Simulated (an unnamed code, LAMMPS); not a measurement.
# A ladder of settings on aqueous Ca2+ and TFSI-, 2.6 mol of salt per kg of water at 280 K (188 atoms), part 2 of 2

Aim: see how far forces, energy, pressure and gap of aqueous Ca2+ and TFSI-, 2.6 mol of salt per kg of water at 280 K (188 atoms) move when the settings change, and what each change costs. A setting counts as converged where the r.m.s. difference of forces stays under 1 % of the r.m.s. force.

unnamed code; Kohn-Sham DFT, PBE+D4, PAW (set soft_2), plane waves.

The cell: 4 N, 8 S, 58 O, 8 C, 24 F, 84 H and 2 Ca. The network of contacts between molecules at the start is that of the classical potential that made the cell. The density was typed from a rule of thumb and may lie off the real one at this temperature. Sampling is at Γ alone, for a cell whose shortest periodic width is 13 Å.

So far. Step 8 (Charge -1 (smearing 0.025 eV, spin polarised)): Forces differ from the reference by 182 meV/Å r.m.s., 22 % of their size. It took 48 s and 26 cycles; the reference's time can't be set against it, since the two runs asked for unlike analyses. The charged cell sits on a uniform background, and 3 levels, counted over both spins, are partly filled, with a moment of 0.71 μB; smearing, self-interaction or a start without moments can each leave the charge so.

**10. Other settings**

Changed here: basis.ecutwfc = "450 eV", scf.occupations.method = "fermi_dirac" and scf.occupations.width = 0.005.

This step: Kohn-Sham DFT, PBE+D4, PAW (set soft_2), plane waves (unnamed code).

Input file input.yaml:

```yaml
crystal:
  lattice:
    - [12.90586, 0.0, 0.0]
    - [0.0, 12.90586, 0.0]
    - [0.0, 0.0, 12.90586]
  atoms:
    [... the 188 atom lines of step 3 ...]
kpoints:
  mp_grid: { grid: [1, 1, 1] }
hamiltonian:
  xc: pbe
  dispersion: d4
scf:
  occupations: { method: fermi_dirac, width: 0.005 }
output:
  forces: true
  stress: true
  populations: true
  dos:
    method: { smearing: { sigma: 0.08 } }
    de: 0.1
    projected: { site_lists: { C: [C], Ca: [Ca], F: [F], H: [H], "N": ["N"] } }
  eigenvalues: true
basis:
  ecutwfc: "450 eV"
```

Started as:

```sh
dft run input.yaml --threads 8 --pin off --max-ram 15872MiB --backend cpu --events-out ev --progress --plain --runs-dir out
```

Run time: 21 s. Hardware: 8 threads of Intel Xeon Platinum 8488C (Sapphire Rapids), shared host; peak memory 3.7 GiB.

Forces differ from the reference by 2.4 meV/Å r.m.s., 0.29 % of their size, well within a tolerance of 1 %; the energy by -2.8 meV/atom.

**11. Cost against change**

Each row is set against the plane-wave reference (Kohn-Sham DFT, PBE+D4, PAW (set soft_2), plane waves; r.m.s. force component 0.839 eV/Å). Energies are set beside the reference only for runs with its functional, potentials and electron count. The program adds a Pulay correction for the finite basis to its stress, so pressure follows the cutoff otherwise than in a code without one. Times are for 8 threads of Intel Xeon Platinum 8488C (Sapphire Rapids), shared host. The reference's time includes ELF and grids, which some other runs skip.

| run | Δ force, r.m.s. (meV/Å) | share of r.m.s. force (%) | Δ energy (meV/atom) | Δ pressure (GPa) | Δ gap (eV) | cycles | time | host memory (GiB) |
| --- | --- | --- | --- | --- | --- | --- | --- | --- |
| reference | - | - | - | - | - | 11 | 24 s | 3.5 |
| functional BLYP+D4 | 83.0 | 9.90 | - | 0.508 | 0.0281 | 18 | 40 s | 3.5 |
| cutoff 250 eV | 246 | 29.3 | 1039 | 0.208 | -0.0463 | 10 | 11 s | 1.9 |
| own harder PAW set (1050 eV) | 12.2 | 1.46 | - | -0.0294 | 0.0054 | 18 | 2 min | 13 |
| cutoff 300 eV | 73.6 | 8.78 | 253 | 0.0557 | -0.015 | 10 | 14 s | 2.3 |
| charge -1 (smearing 0.025 eV, spin polarised) | 182 | 21.7 | - | - | - | 26 | 48 s | 5.8 |
| support functions medium | 10.3 | 1.22 | -6.15 | -0.0555 | -7.0e-4 | 18 | 1.7 min | 4.7 |
| basis.ecutwfc = "450 eV", scf.occupations.method = "fermi_dirac" and scf.occupations.width = 0.005 | 2.39 | 0.285 | -2.77 | -0.012 | 9.0e-4 | 11 | 21 s | 3.7 |

**12. What the reference run shows**

The comparisons rest on this run, so its electronic structure is set out here.

Neighbours are counted within 1.21 Å (H-O), 1.93 Å (O-S), 3.08 Å (O-Ca), 1.62 Å (F-C), 2.21 Å (C-S), 2.02 Å (S-N).

Length of the force by element and coordination:

| element | coordination | atoms | mean length of the force (eV/Å) | spread | least | most |
| --- | --- | --- | --- | --- | --- | --- |
| C | all | 8 | 3.14 | 0.844 | 1.63 | 4.36 |
| Ca | all | 2 | 0.876 | 0.303 | 0.573 | 1.18 |
| F | all | 24 | 1.34 | 0.534 | 0.532 | 2.64 |
| H | all | 84 | 1.07 | 0.355 | 0.259 | 1.83 |
| N | all | 4 | 1.18 | 0.540 | 0.265 | 1.59 |
| O | all | 58 | 0.986 | 0.543 | 0.214 | 3.09 |
| O | 1 | 12 | 1.53 | 0.516 | 0.951 | 2.98 |
| O | 2 | 34 | 0.892 | 0.506 | 0.214 | 3.09 |
| O | 3 | 12 | 0.709 | 0.192 | 0.368 | 1.05 |
| S | all | 8 | 2.82 | 1.14 | 1.19 | 4.35 |

Löwdin charges by element and coordination (they lack the spilled electrons, 0.051 e an atom on average):

```csv
element,coordination,atoms,mean charge (e),spread,least,most
C,all,8,0.665,0.0123,0.637,0.681
Ca,all,2,1.72,0.0028,1.72,1.73
F,all,24,-0.204,0.0161,-0.237,-0.176
H,all,84,0.389,0.0103,0.368,0.415
N,all,4,-0.804,0.0242,-0.841,-0.774
O,all,58,-0.709,0.0332,-0.791,-0.648
O,1,12,-0.694,0.0169,-0.729,-0.664
O,2,34,-0.699,0.0299,-0.761,-0.648
O,3,12,-0.750,0.0177,-0.791,-0.716
S,all,8,2.16,0.0231,2.12,2.19
```

Density of states as counts of states in windows of 1 eV (from the Fermi level), total and the larger projections:

```csv
from (eV),to (eV),total,F p,H s
-14,-13,7.1,2.1,0.0
-13,-12,5.1,2.0,0.0
-12,-11,5.9,2.4,0.0
-11,-10,14.2,6.5,0.2
-10,-9,35.4,19.4,0.7
-9,-8,25.9,1.7,4.4
-8,-7,51.2,3.7,11.3
-7,-6,62.4,23.6,7.3
-6,-5,49.5,32.5,1.2
-5,-4,64.1,27.1,2.4
-4,-3,63.3,2.9,2.0
-3,-2,60.0,2.0,0.7
-2,-1,61.0,0.2,0.3
-1,0,17.6,0.0,0.1
0,1,1.5,0.0,0.0
1,3,0.0,0.0,0.0
3,4,7.8,0.5,0.9
4,5,29.3,2.2,2.9
```

With fixed occupations the program's Fermi level is the highest filled level; weight inside the gap is the broadening of levels at its edges.

Between -26 and -14 eV lie 170 more states.

Not all projections were asked for or kept, so they needn't add up to the total.

The levels nearest the highest filled one (over half full), pooled over k-points and spins:

```csv
level less the highest filled one (eV),occupation
-0.712,2
-0.631,2
-0.509,2
-0.343,2
-0.278,2
0,2
3.26,0
3.38,0
3.75,0
3.95,0
3.99,0
4.08,0
```

Valence density in the ab plane at fractional z = 0.015, with atoms of N and S and O and F and C and H within 0.2 Å of it. It is the smooth field of the valence electrons, not physical close to the nuclei.

Values in units of 1e0 e/Å³, 13 rows by 16 columns, each cell a mean:
```
0.0 0.3 1.0 0.2 0.1 0.8 0.2 0.0 0.6 4.2 1.4 0.7 2.5 1.2 0.1 0.0
0.0 0.0 0.1 0.2 0.1 0.0 0.0 0.0 0.1 0.2 0.3 0.7 1.0 0.9 0.3 0.0
0.0 0.0 0.2 0.8 0.3 0.1 0.0 0.1 0.2 0.1 1.7 3.9 1.0 0.8 0.5 0.1
0.0 0.0 0.1 0.2 0.1 0.2 0.1 0.0 0.1 0.1 0.3 0.6 0.1 0.1 0.1 0.0
0.0 0.0 0.0 0.0 0.0 0.0 0.0 0.1 2.4 2.8 0.2 0.5 0.6 0.1 0.0 0.0
0.0 0.0 0.0 0.0 0.0 0.0 0.0 0.1 1.4 1.5 0.1 0.3 0.7 0.2 0.0 0.0
0.0 0.0 0.2 0.3 0.0 0.0 0.0 0.0 0.1 0.1 0.0 0.0 0.0 0.0 0.0 0.0
0.0 0.0 0.1 0.1 0.0 0.0 0.0 0.0 0.0 0.0 0.0 0.0 0.0 0.1 0.1 0.0
0.0 0.0 0.0 0.0 0.0 0.0 0.0 0.0 0.0 0.0 0.0 0.0 0.0 0.1 0.1 0.0
0.0 0.2 0.8 0.2 0.0 0.1 0.1 0.0 0.0 0.7 1.3 0.2 0.6 0.3 0.0 0.0
0.2 0.5 2.2 0.8 0.2 0.8 0.5 0.0 0.0 1.2 2.8 1.2 6.4 2.7 0.2 0.9
0.2 0.2 0.9 0.9 1.0 1.5 0.4 0.0 0.0 0.1 0.7 1.2 0.5 0.2 0.2 1.2
0.0 1.2 3.8 0.6 0.5 3.0 0.6 0.0 0.2 1.2 1.1 0.9 1.2 0.5 0.0 0.0
```
Columns run along a (12.9 Å), rows up along b (12.9 Å). Atoms in or near the plane, at fractional coordinates: N at (0.79, 0.98), S at (0.79, 0.86), O at (0.59, 0.97), F at (0.79, 0.19), C at (0.32, 0.10), H at (0.73, 0.62), O at (0.56, 0.62).

Electrostatic potential energy in the ab plane at fractional z = 0.015, with atoms of N and S and O and F and C and H within 0.2 Å of it. With pseudopotentials it is smooth inside the atoms' cores, unlike the true potential.

Values in eV, 13 rows by 16 columns, each cell a mean:
```
  5   2  -7   4   4  -3   4   5  -1 -33 -17 -11 -33 -15   4   5
  5   5   1   2   5   5   5   3   1   2   3  -8 -35 -28   1   5
  6   6   4  -2   3   4   5   1  -3   1 -13 -36 -23 -15   1   5
  6   6   6   6   4   5   6   5   3   4   3   0   4   5   6   6
  5   5   6   6   6   6   7   7 -15 -18   5 -11  -2   6   7   6
  6   6   6   6   6   6   6   6 -10 -11   5  -1  -1   6   7   6
  6   6   0  -7   5   7   6   6   4   4   6   7   7   7   6   6
  6   6   3   2   6   7   6   6   6   6   6   7   7   5   2   5
  7   7   6   7   6   6   6   6   6   6   6   6   6   4   4   6
  7   5  -6   4   5   5   5   5   5  -1  -8   3  -1   0   4   6
  5  -1 -32 -10  -1  -6  -1   4   5  -7 -31 -24 -38 -17   4  -5
  4   2 -21 -30 -20 -39  -5   4   5   2 -13 -23  -3   4   4  -9
  5  -8 -34  -5  -4 -33  -3   5   4 -10 -26 -25 -14  -1   6   6
```
Columns run along a (12.9 Å; values clipped at the 3rd and 97th percentile), rows up along b (12.9 Å). Atoms in or near the plane, at fractional coordinates: N at (0.79, 0.98), S at (0.79, 0.86), O at (0.59, 0.97), F at (0.79, 0.19), C at (0.32, 0.10), H at (0.73, 0.62), O at (0.56, 0.62).

Mean Löwdin charges: C +0.66, Ca +1.72, F -0.20, H +0.39, N -0.80, O -0.71 e (they miss 1.3 % of the electrons, so they add up to more than the cell's charge).

**13. Structure statistics**

These statistics describe the geometry on which the runs were made.

Density 1.51 g/cm³, 11.43 Å³ an atom.

Pair distribution functions g(r), in bins of 0.2 Å:

```csv
r (Å),total,H-H,H-O,H-F,H-C,H-S,H-N
0.90,2.08,0.00,7.55,0.00,0.00,0.00,0.00
1.10,1.98,0.00,7.20,0.00,0.00,0.00,0.00
1.30,0.57,0.00,0.00,0.00,0.00,0.00,0.00
1.50,0.53,0.00,0.08,0.00,0.00,0.00,0.00
1.70,1.46,3.85,2.17,0.16,0.00,0.00,0.00
1.90,0.52,0.64,0.94,0.35,0.00,0.00,0.00
2.10,0.47,0.85,0.47,0.09,0.00,0.00,0.00
2.30,0.55,1.75,0.23,0.16,0.00,0.00,0.00
2.50,0.75,1.31,0.30,0.34,0.00,0.41,0.00
2.70,1.18,1.11,0.38,0.79,0.00,1.01,0.00
2.90,0.93,0.66,0.98,0.60,0.32,0.76,0.86
3.10,1.11,0.96,1.61,0.48,0.27,1.08,0.78
3.30,1.11,1.15,1.56,0.66,0.59,0.24,0.68
3.50,1.01,0.96,1.23,0.97,0.93,0.84,1.06
3.70,1.12,1.27,1.26,0.87,0.93,0.65,1.30
3.90,1.15,1.33,1.27,0.97,1.17,0.82,1.16
4.10,0.96,1.25,0.99,0.64,1.44,1.22,2.14
4.30,0.98,1.11,0.87,1.01,1.10,1.03,1.53
4.50,0.98,0.87,0.85,0.96,1.14,1.38,0.51
4.70,0.96,1.08,0.82,1.09,1.03,0.98,0.58
4.90,1.02,0.92,1.02,1.11,1.22,1.39,0.63
5.10,0.99,0.89,1.02,0.90,0.74,1.11,0.48
5.30,1.02,0.82,1.14,1.14,0.95,0.92,1.45
5.50,0.99,0.93,1.01,0.95,1.51,1.09,1.69
5.70,0.98,0.90,0.98,1.21,0.86,0.91,1.09
5.90,1.00,0.93,0.83,1.17,1.31,1.31,0.87
6.10,0.94,0.95,0.87,1.18,0.89,0.78,0.83
6.30,0.99,1.00,0.94,1.33,1.16,1.22,1.15
```

Bonds by pair of elements; cutoffs follow the first minimum of g(r), held within bounds set by covalent radii, and pairs that aren't listed don't count as bonded:

| pair A-B | cutoff (Å) | bonds | mean length (Å) | spread (Å) | shortest (Å) | B about A | A about B |
| --- | --- | --- | --- | --- | --- | --- | --- |
| H-O | 1.21 | 84 | 1 | 0 | 1 | 1 | 1.45 |
| O-S | 1.93 | 16 | 1.47 | 0.021 | 1.43 | 0.276 | 2 |
| O-Ca | 3.08 | 16 | 2.54 | 0.095 | 2.35 | 0.276 | 8 |
| F-C | 1.62 | 24 | 1.36 | 0.026 | 1.32 | 1 | 3 |
| C-S | 2.21 | 8 | 1.86 | 0.043 | 1.79 | 1 | 1 |
| S-N | 2.02 | 8 | 1.58 | 0.021 | 1.55 | 1 | 2 |

How many atoms have how many bonded neighbours:

| element | mean | 1 | 2 | 3 | 4 | 8 |
| --- | --- | --- | --- | --- | --- | --- |
| C | 4 | 0 | 0 | 0 | 8 | 0 |
| Ca | 8 | 0 | 0 | 0 | 0 | 2 |
| F | 1 | 24 | 0 | 0 | 0 | 0 |
| H | 1 | 84 | 0 | 0 | 0 | 0 |
| N | 2 | 0 | 4 | 0 | 0 | 0 |
| O | 2 | 12 | 34 | 12 | 0 | 0 |
| S | 4 | 0 | 0 | 0 | 8 | 0 |

Hydrogen bonds between water molecules (O–O under 3.5 Å, H–O···O angle under 30°):

```csv
hydrogen bonds to other water,molecules
0,1
1,13
2,8
3,11
4,9
```

First shells of the ions:

```csv
ion,count,shell,mean number
Ca,2,water O within 3.2 A,6
```

By these cutoffs all C atoms have 4, all Ca atoms have 8, all F atoms have 1 and all H atoms have 1 bonded neighbour. The 42 water molecules hold 2.33 hydrogen bonds each to other water on average, with a mean O–O distance of 2.85 Å. Ion shells in this frame: Ca 6.0 (water O within 3.2 Å).

Local excerpt of 13 atoms (numbers count through the whole input) about C27, which bears the longest force; x, y, z are measured from there.

```
atom      x      y      z  distance (Å)  bonds  Löwdin charge (e)     Fx     Fy  Fz (eV/Å)
 C27   0.00   0.00   0.00          0.00      4               0.67   1.84   3.03       2.53
 F30   1.07   0.61  -0.49          1.33      1              -0.19   0.52  -0.39      -1.90
 F28  -0.87   1.01   0.21          1.35      1              -0.21  -0.78  -0.56       0.01
 F29   0.45  -0.36   1.23          1.36      1              -0.23  -0.81  -1.38       0.36
 S24  -0.68  -1.32  -0.99          1.79      4               2.19  -0.14  -1.32      -0.71
 N16  -1.52  -0.36  -1.92          2.47      2              -0.84  -0.18  -0.02       0.19
 O25  -1.35  -2.26  -0.09          2.63      1              -0.71  -0.26   0.91       0.12
 O26   0.33  -1.98  -1.79          2.69      1              -0.71   1.26  -0.27       0.22
H161   2.06   1.70   1.56          3.10      1               0.39   1.33   0.24      -0.50
 F22  -3.43  -0.16   0.04          3.43      1              -0.20  -0.03  -0.09      -1.24
O160   2.90   1.72   1.02          3.52      2              -0.73   0.20  -0.03       0.51
 H69   1.02   1.03  -3.25          3.56      1               0.38  -0.04   0.32      -0.46
H117   1.13  -1.31  -3.18          3.62      1               0.38  -0.20   0.93      -0.85
```

The column of bonds counts only the pairs H-O within 1.21 Å, O-S within 1.93 Å, O-Ca within 3.08 Å, F-C within 1.62 Å, C-S within 2.21 Å, S-N within 2.02 Å; other neighbours, such as metal atoms beside each other in a compound, aren't counted, and periodic images can show an atom twice.

**14. Summary of results**

```json
{
 "free energy per atom": "-361.8917 eV/atom",
 "pressure": "-1.135 GPa",
 "r.m.s. force component": "0.8389 eV/Å",
 "gap (highest filled to lowest empty level)": "3.264 eV",
 "wall time of the 8 DFT runs": "6.3 min"
}
```

**Reading.** No finished run tests a higher cutoff or a denser k-mesh on its own, so convergence there is open. Of the numerical variants, basis.ecutwfc = "450 eV", scf.occupations.method = "fermi_dirac" and scf.occupations.width = 0.005 (0.29 %) stays within 1 % of the reference; support functions medium (1.2 %), cutoff 300 eV (8.8 %) and cutoff 250 eV (29 %) lie over 1 %. Among the changes of functional, dispersion, potentials or spin set against this reference, functional BLYP+D4 moves the forces most, by 83 meV/Å r.m.s. (9.9 %). At 188 atoms the run with support functions medium takes roughly 4.2 times the time of plane waves (whose run also made extra analyses, so the like-for-like ratio is larger), in 18 SCF cycles against 11. In energy the support functions at preset levels lie below plane waves at 420 eV. Their grid holds more waves than that cutoff, so part of the difference is likely the reference's own basis error.

In the run with charge -1 (smearing 0.025 eV, spin polarised): the moment of 0.71 μB falls short of a whole electron because smearing spreads the odd electron over both spins. In the reference run: filled and empty levels are parted by 3.26 eV (at Γ alone); a semilocal functional tends to put such gaps too low. In a disordered cell it changes from sample to sample and from frame to frame. With the cutoffs above, all C atoms have 4, all Ca atoms have 8, all F atoms have 1 and all H atoms have 1 bonded neighbour. The 42 water molecules hold 2.33 hydrogen bonds each to other water on average, with a mean O–O distance of 2.85 Å.

**Limits.** In the spin-polarised runs the search for a state of lower energy was switched off. The force components of 0.84 eV/Å r.m.s. reflect the temperature of the frame as well as the gap between the generating potential and DFT, above all in bond lengths inside molecules. The pressure of a single frame lacks the kinetic term. Charged cells carry a uniform neutralising background, with no correction for images.

[Logs are printed without paths, hosts, clocks, repeated set-up lines and the standing remarks that a program may print on its own settings, such as how far it seeks lower states.]

[Hosts, paths, dates, database ids (printed as entryN), source tags and the programs' standing remarks are cut or masked in the printed files.]
